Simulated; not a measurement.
**Cr(110) / 3 × (3 V(110), 3 Cr(110)) / Cr(110): do interface resistances add?**

Aim: resistance against the number of bilayers, first Cr(110) / 3 × (3 V(110), 3 Cr(110)) / Cr(110).

Program: an electronic-structure code. Level of theory: plane-wave DFT, PBE, PAW files; ballistic transport by layer matching (Landauer), zero bias; PAW set soft_1, in the first sound run; inputs show where later runs differ. Results are calculated unless marked as measured.

Report form: the programs' logs are mostly left out.

## Step 1: The structure

The cell holds 24 atoms: 15 Cr and 9 V. Cell: a = 2.498 Å, b = 2.498 Å, c = 51.790 Å, α = 90.0°, β = 90.0°, γ = 109.5°. It derives from Cr and V. Regions: lead, 9 atoms (9 Cr); films, 15 atoms (9 V and 6 Cr). The structure is stacked along c, and the current runs across the ab planes.

## Step 2: With 3 films

The film is laid into the lead at the lead's in-plane lattice, and the cell closes on the lead's own image. The mesh across the current, 30×30, is finer than the density's, because channels open and close sharply across the zone. Energies from -1 to 1 eV in steps of 0.036 eV cover the slope of the Fermi function at 300 K, so the program can form a conductance.

The input, input.yaml:

```yaml
crystal:
  lattice:
    - [1.44195, -2.0392252463, 0.0]
    - [1.44195, 2.0392252463, 0.0]
    - [0.0, 0.0, 51.7902350888]
  atoms:
    - { symbol: Cr, position: [0.0, 0.0, 0.0196873527] }
    - { symbol: Cr, position: [0.5, 0.5, 0.059062058] }
    - { symbol: Cr, position: [0.0, 0.0, 0.0984367634] }
    - { symbol: Cr, position: [0.5, 0.5, 0.1378114687] }
    - { symbol: V, position: [0.0, 0.0, 0.1802421225] }
    - { symbol: V, position: [0.5, 0.5, 0.2257287247] }
    - { symbol: V, position: [0.0, 0.0, 0.2712153269] }
    - { symbol: Cr, position: [0.5, 0.5, 0.3136459807] }
    - { symbol: Cr, position: [0.0, 0.0, 0.353020686] }
    - { symbol: Cr, position: [0.5, 0.5, 0.3923953913] }
    - { symbol: V, position: [0.0, 0.0, 0.4348260451] }
    - { symbol: V, position: [0.5, 0.5, 0.4803126473] }
    - { symbol: V, position: [0.0, 0.0, 0.5257992495] }
    - { symbol: Cr, position: [0.5, 0.5, 0.5682299033] }
    - { symbol: Cr, position: [0.0, 0.0, 0.6076046087] }
    - { symbol: Cr, position: [0.5, 0.5, 0.646979314] }
    - { symbol: V, position: [0.0, 0.0, 0.6894099678] }
    - { symbol: V, position: [0.5, 0.5, 0.73489657] }
    - { symbol: V, position: [0.0, 0.0, 0.7803831722] }
    - { symbol: Cr, position: [0.5, 0.5, 0.822813826] }
    - { symbol: Cr, position: [0.0, 0.0, 0.8621885313] }
    - { symbol: Cr, position: [0.5, 0.5, 0.9015632366] }
    - { symbol: Cr, position: [0.0, 0.0, 0.940937942] }
    - { symbol: Cr, position: [0.5, 0.5, 0.9803126473] }
kpoints:
  mp_grid: { grid: [16, 16, 1] }
hamiltonian:
  xc: pbe
  pseudopotentials: { kind: paw, paw: { folder: soft_1 } }
scf:
  occupations: { method: fermi_dirac, width: 0.1 }
output:
  transmission: { leads: [[0, 1]], kmesh: [30, 30], e_range: [-1.0, 1.0], de: 0.036 }
  write_potential: true
  write_density: true
  volumetric_format: npy
  elf: true
```

On the command line:

```sh
$ dft run input.yaml --threads 4 --pin off --max-ram 8192MiB --backend cpu --events-out ev --progress --plain --runs-dir out
```

Wall time 9 min (4 threads of Arm Neoverse V2, shared host); peak memory 3.5 GiB; 34 min of CPU time.

This run has no spin polarisation, although Cr and V can carry a moment.

Numbers from this step:

* free energy: -76877.9885 eV
* energy at zero smearing: -76877.6140 eV
* Fermi energy: 17.50 eV
* cell area: 5.881 Å²
* step of the lead's potential: 2.5 meV
* ballistic conductance of the lead: 1.12e15 S/m²
* estimated errors of the lead's conductance: 0, 6.6, 1.5 % (band edges, k-mesh, distance from neutral)
* lead conductance per cell: 0.8480 G₀
* conductance of the junction: 3.99e14 S/m²
* junction conductance per cell: 0.3030 G₀
* estimated errors of the junction's conductance: 0.1, 0.2, 11.4, 144.6, 0.8 % (energy step, band edges, k-mesh, leads' steps, distance from neutral)
* area resistance that the stack adds (contact term taken off, spin by spin): 1.610 fΩ m²

Per spin. Table of transmission, zone mean by energy, zero at the Fermi level:

| energy (eV) | transmission, zone mean |
| --- | --- |
| -1.000 | 0.394 |
| -0.964 | 0.405 |
| -0.928 | 0.412 |
| -0.892 | 0.374 |
| -0.856 | 0.375 |
| -0.784 | 0.311 |
| -0.748 | 0.322 |
| -0.676 | 0.281 |
| -0.640 | 0.262 |
| -0.568 | 0.251 |
| -0.532 | 0.255 |
| -0.460 | 0.296 |
| -0.424 | 0.325 |
| -0.352 | 0.319 |
| -0.316 | 0.297 |
| -0.244 | 0.324 |
| -0.208 | 0.330 |
| -0.136 | 0.331 |
| -0.100 | 0.321 |
| -0.028 | 0.304 |
| 0.008 | 0.295 |
| 0.080 | 0.305 |
| 0.116 | 0.301 |
| 0.188 | 0.295 |
| 0.224 | 0.311 |
| 0.296 | 0.325 |
| 0.332 | 0.335 |
| 0.404 | 0.289 |
| 0.440 | 0.277 |
| 0.512 | 0.258 |
| 0.548 | 0.259 |
| 0.620 | 0.281 |
| 0.656 | 0.269 |
| 0.728 | 0.296 |
| 0.764 | 0.287 |
| 0.836 | 0.284 |
| 0.872 | 0.275 |
| 0.944 | 0.268 |
| 0.980 | 0.271 |

Per spin. Open channels, zone mean, lead against energy, zero at the Fermi level:

| energy (eV) | open channels, zone mean, lead |
| --- | --- |
| -1.000 | 1.51 |
| -0.928 | 1.41 |
| -0.856 | 1.13 |
| -0.784 | 0.987 |
| -0.712 | 0.907 |
| -0.676 | 0.902 |
| -0.604 | 0.851 |
| -0.532 | 0.831 |
| -0.460 | 0.824 |
| -0.388 | 0.793 |
| -0.316 | 0.756 |
| -0.244 | 0.813 |
| -0.172 | 0.807 |
| -0.100 | 0.831 |
| -0.028 | 0.833 |
| 0.008 | 0.829 |
| 0.080 | 0.904 |
| 0.152 | 0.938 |
| 0.224 | 0.973 |
| 0.296 | 1.14 |
| 0.368 | 1.31 |
| 0.440 | 1.40 |
| 0.512 | 1.53 |
| 0.584 | 1.57 |
| 0.656 | 1.69 |
| 0.692 | 1.76 |
| 0.764 | 1.85 |
| 0.836 | 1.82 |
| 0.908 | 1.73 |
| 0.980 | 1.70 |

Transmission over k1 and k2. At 0.0080 eV from the Fermi level.

log10 of the mean of each cell; the least values stand at a floor. Values, 12 rows by 16 columns:
```
 0.2  0.1 -0.5 -0.3 -5.7 -5.7 -1.6 -0.1  0.2  0.0 -5.7 -5.7 -0.7 -0.1  0.0  0.1
-0.4 -0.5 -1.3 -0.9 -1.4 -5.7 -5.7 -5.7 -0.6 -0.9 -4.7 -2.2 -0.7  0.0  0.0 -0.1
-0.5 -0.4 -1.1 -1.3 -0.7 -1.0 -1.5 -5.7 -5.7 -5.7 -3.8 -1.1 -0.8 -0.4 -0.4 -0.4
-5.7 -5.7 -1.9 -1.1 -0.4 -0.5 -1.5 -4.7 -2.5 -1.5 -1.0 -0.6 -1.4 -1.4 -5.7 -5.7
-0.7 -1.9 -5.7 -5.7 -1.1 -3.3 -0.9 -0.7 -0.2 -0.3 -0.2 -1.5 -5.5 -4.8 -0.9 -0.5
 0.2 -0.1 -1.3 -5.7 -5.7 -1.9 -0.5 -1.2 -1.1 -0.3 -0.4 -2.5 -5.7 -5.7 -0.1  0.2
 0.1  0.1 -0.9 -5.7 -5.1 -0.8 -0.2 -0.3 -0.9 -0.6 -1.3 -3.9 -5.7 -5.7 -1.5 -0.1
-5.7 -5.7 -4.8 -3.8 -3.6 -0.7 -0.3 -0.3 -0.9 -1.0 -2.7 -0.8 -1.1 -5.7 -5.7 -5.7
-5.7 -5.7 -2.2 -0.9 -0.9 -0.9 -4.4 -5.4 -5.7 -3.9 -0.7 -0.3 -0.6 -1.1 -5.7 -5.7
-0.2 -0.2 -0.1 -0.2 -0.9 -2.2 -4.9 -5.7 -5.7 -5.7 -3.7 -1.0 -1.2 -2.0 -0.6 -0.5
-0.1  0.0  0.0 -0.2 -5.7 -5.7 -1.3 -0.1 -0.3 -1.8 -5.7 -5.7 -0.9 -0.6 -0.5  0.0
 0.2  0.1 -0.1 -0.2 -5.7 -5.7 -1.0  0.2  0.2 -0.2 -5.7 -5.7 -0.8 -0.3 -0.2  0.2
```
Columns: k1 (b1) from -0.5 to 0.467; rows upwards: k2 (b2) from -0.5 to 0.467.

Open channels over k1 and k2. At 0.0080 eV from the Fermi level.

Ten even steps from '_' (0.00) to '@' (4.00), each cell a mean:
```
++++++++::::::____________--++++++++____________::::::::++++
++++++--::::::______________::++++++____________::::::::----
::::::::::::::__________________________________::::::::::::
::::::::::==##++++..__________________::::::::__::::::::::::
__________++++++++++--______________..::::::::::::__________
__________==++++++++++++____________::::::::::::::::________
____________::++++##%%%%**......::::::----::::::::::________
______________..++@@####==::::::::::::--++::::::::::________
....______________==**::::::--------::::::::....______......
++++::______________::::::--++++++++::::::::__________++++++
++++++--____________::::::++++++++++::::::____________++++++
++++++++__________::::::::++++++++==::::::______________--++
::::::::______....::::::::--------::::::++::______________::
__________::::::::::==::::::::::::::::**##@@==______________
__________::::::::::====::::::......**%%%%%%++++..__________
__________::::::::::::::::__________..****++++++++--________
____________::::::::::::::______________==++++++++++________
::::::::::::::..::::::::__________________::++++##++::::::::
::::::::::::::______________________________....==::::::::::
==----::::::::____________======..______________::::::--====
++++++::::::::____________++++++++::____________::::::++++++
++++++==::::::____________++++++++++____________::::::++++++
```
Columns: k1 (b1) from -0.5 to 0.467; rows upwards: k2 (b2) from -0.5 to 0.467.

ELF in the ca plane at fractional y = 0.000, with atoms of Cr and V within 0.2 Å of it. It is the smooth field of the valence electrons, not physical close to the nuclei.

Values, 5 rows by 16 columns, each cell a mean:
```
0.51 0.41 0.37 0.36 0.46 0.46 0.36 0.38 0.36 0.60 0.32 0.34 0.36 0.51 0.45 0.36
0.26 0.27 0.35 0.36 0.26 0.26 0.36 0.35 0.27 0.29 0.37 0.27 0.39 0.27 0.26 0.38
0.30 0.34 0.36 0.38 0.32 0.32 0.37 0.36 0.34 0.24 0.44 0.26 0.42 0.27 0.29 0.40
0.32 0.29 0.35 0.35 0.30 0.30 0.35 0.36 0.28 0.42 0.33 0.29 0.37 0.35 0.31 0.36
0.60 0.49 0.39 0.37 0.55 0.55 0.37 0.41 0.42 0.66 0.33 0.38 0.37 0.57 0.51 0.37
```
Columns run along c (16.0 Å, from fractional 0.00 to 0.31 of the cell), rows up along a (2.5 Å). Atoms in or near the plane, at fractional coordinates: Cr at (0.02, 0.00), Cr at (0.10, 0.00), V at (0.18, 0.00), V at (0.27, 0.00).

Valence density in the ca plane at fractional y = 0.000, with atoms of Cr and V within 0.2 Å of it. It is the smooth field of the valence electrons, not physical close to the nuclei.

Values in units of 1e0 e/Å³, 5 rows by 16 columns, each cell a mean:
```
5.9 4.0 0.3 0.3 5.0 4.9 0.3 0.3 2.1 6.4 0.3 0.3 0.2 4.8 3.8 0.3
0.8 0.6 0.3 0.3 0.7 0.7 0.3 0.3 0.5 1.0 0.2 0.3 0.2 0.8 0.6 0.3
0.4 0.3 0.3 0.3 0.3 0.3 0.3 0.3 0.3 0.4 0.2 0.3 0.2 0.3 0.3 0.3
2.0 1.4 0.3 0.3 1.7 1.7 0.3 0.3 0.8 2.3 0.2 0.3 0.2 1.8 1.4 0.3
8.8 5.9 0.3 0.3 7.4 7.3 0.3 0.3 3.0 9.1 0.3 0.2 0.3 6.8 5.4 0.3
```
Columns run along c (16.0 Å, from fractional 0.00 to 0.31 of the cell), rows up along a (2.5 Å). Atoms in or near the plane, at fractional coordinates: Cr at (0.02, 0.00), Cr at (0.10, 0.00), V at (0.18, 0.00), V at (0.27, 0.00).

Electrostatic potential energy in the ca plane at fractional y = 0.000, with atoms of Cr and V within 0.2 Å of it. With pseudopotentials it is smooth inside the atoms' cores, unlike the true potential.

Ten even steps from '0' (-22 eV) to '9' (19 eV), each cell a mean:
```
31213899999512227999998200038999999820004899
62126999999731258999999510169999999851016999
86568999999975689999999865689998999986568999
99899999899998899998999988899998899998889999
98789999999987799999999977899998899997789999
73237999999842369999999621379999999962137999
41214899999512138999998300049999999830004999
32323899999413227999997100028999999710003899
```
Columns run along c (16.0 Å, from fractional 0.00 to 0.31 of the cell; values clipped at the 3rd and 97th percentile), rows up along a (2.5 Å). Atoms in or near the plane, at fractional coordinates: Cr at (0.02, 0.00), Cr at (0.10, 0.00), V at (0.18, 0.00), V at (0.27, 0.00).

The lead's potential steps by 2.5 meV from period to period, small in itself. The program estimates the junction's conductance to 11 % from the k-mesh, 0.8 % from the leads' distance from neutral and 145 % from their steps; more lead layers would test the latter.

By hand: 1/G − 1/G_lead = 1/0.3992 − 1/1.117 = 1.61 fΩ m² with G in 10¹⁵ S/m².

## Step 3: With 4 films, bilayers 4

The stack now holds 4 films; the k-mesh follows the cell, and the energies span -0.27 to 0.27 eV.

System of this step: Cr(110) / 4 × (3 V(110), 3 Cr(110)) / Cr(110). The cell holds 30 atoms: 18 Cr and 12 V. Its edges and angles: a = 2.498 Å, b = 2.498 Å, c = 64.975 Å, α = 90.0°, β = 90.0°, γ = 109.5°. It derives from Cr and V. Regions: lead, 9 atoms (9 Cr); films, 21 atoms (12 V and 9 Cr). The structure is stacked along c, and the current runs across the ab planes.

The input, input.yaml:

```yaml
crystal:
  lattice:
    - [1.44195, -2.0392252463, 0.0]
    - [1.44195, 2.0392252463, 0.0]
    - [0.0, 0.0, 64.9751962926]
  atoms:
    - { symbol: Cr, position: [0.0, 0.0, 0.0156923362] }
    - { symbol: Cr, position: [0.5, 0.5, 0.0470770085] }
    - { symbol: Cr, position: [0.0, 0.0, 0.0784616809] }
    - { symbol: Cr, position: [0.5, 0.5, 0.1098463532] }
    - { symbol: V, position: [0.0, 0.0, 0.1436668518] }
    - { symbol: V, position: [0.5, 0.5, 0.1799231766] }
    - { symbol: V, position: [0.0, 0.0, 0.2161795014] }
    - { symbol: Cr, position: [0.5, 0.5, 0.25] }
[... 18 atom lines left out ...]
    - { symbol: Cr, position: [0.0, 0.0, 0.8901536468] }
    - { symbol: Cr, position: [0.5, 0.5, 0.9215383191] }
    - { symbol: Cr, position: [0.0, 0.0, 0.9529229915] }
    - { symbol: Cr, position: [0.5, 0.5, 0.9843076638] }
kpoints:
  mp_grid: { grid: [16, 16, 1] }
hamiltonian:
  xc: pbe
  pseudopotentials: { kind: paw, paw: { folder: soft_1 } }
scf:
  occupations: { method: fermi_dirac, width: 0.1 }
output:
  transmission:
    leads: [[0, 1]]
    kmesh: [30, 30]
    e_range: [-0.27, 0.27]
    de: 0.036
  write_potential: true
  write_density: true
  volumetric_format: npy
```

Run time: 7.3 min. Hardware: 4 threads; peak memory 5.5 GiB.

Numbers from this step:

* free energy: -95748.5069 eV
* energy at zero smearing: -95748.0323 eV
* Fermi energy: 17.44 eV
* conductance of the junction: 3.82e14 S/m²
* junction conductance per cell: 0.2896 G₀
* estimated errors of the junction's conductance: 0.2, 1.1, 11.8, 4.8, 1.2 % (energy step, band edges, k-mesh, leads' steps, distance from neutral)
* area resistance that the stack adds (contact term taken off, spin by spin): 1.726 fΩ m²

Per spin. Table of transmission, zone mean by energy, zero at the Fermi level:

| energy (eV) | transmission, zone mean |
| --- | --- |
| -0.270 | 0.305 |
| -0.234 | 0.327 |
| -0.198 | 0.311 |
| -0.162 | 0.321 |
| -0.126 | 0.313 |
| -0.090 | 0.311 |
| -0.054 | 0.328 |
| -0.018 | 0.287 |
| 0.018 | 0.264 |
| 0.054 | 0.286 |
| 0.090 | 0.299 |
| 0.126 | 0.291 |
| 0.162 | 0.306 |
| 0.198 | 0.301 |
| 0.234 | 0.292 |
| 0.270 | 0.300 |

The conductance of the junction is 3.8e14 S/m², 4.4 % under the 4.0e14 S/m² of the last finished run, within the error estimates, leads' steps apart, of 11 and 12 %.

(Continued in part 2 of 2.)

[Logs are printed without paths, hosts, clocks, repeated set-up lines and the standing remarks that a program may print on its own settings, such as how far it seeks lower states.]

[Hosts, paths, dates, database ids (printed as entryN), source tags and the programs' standing remarks are cut or masked in the printed files.]
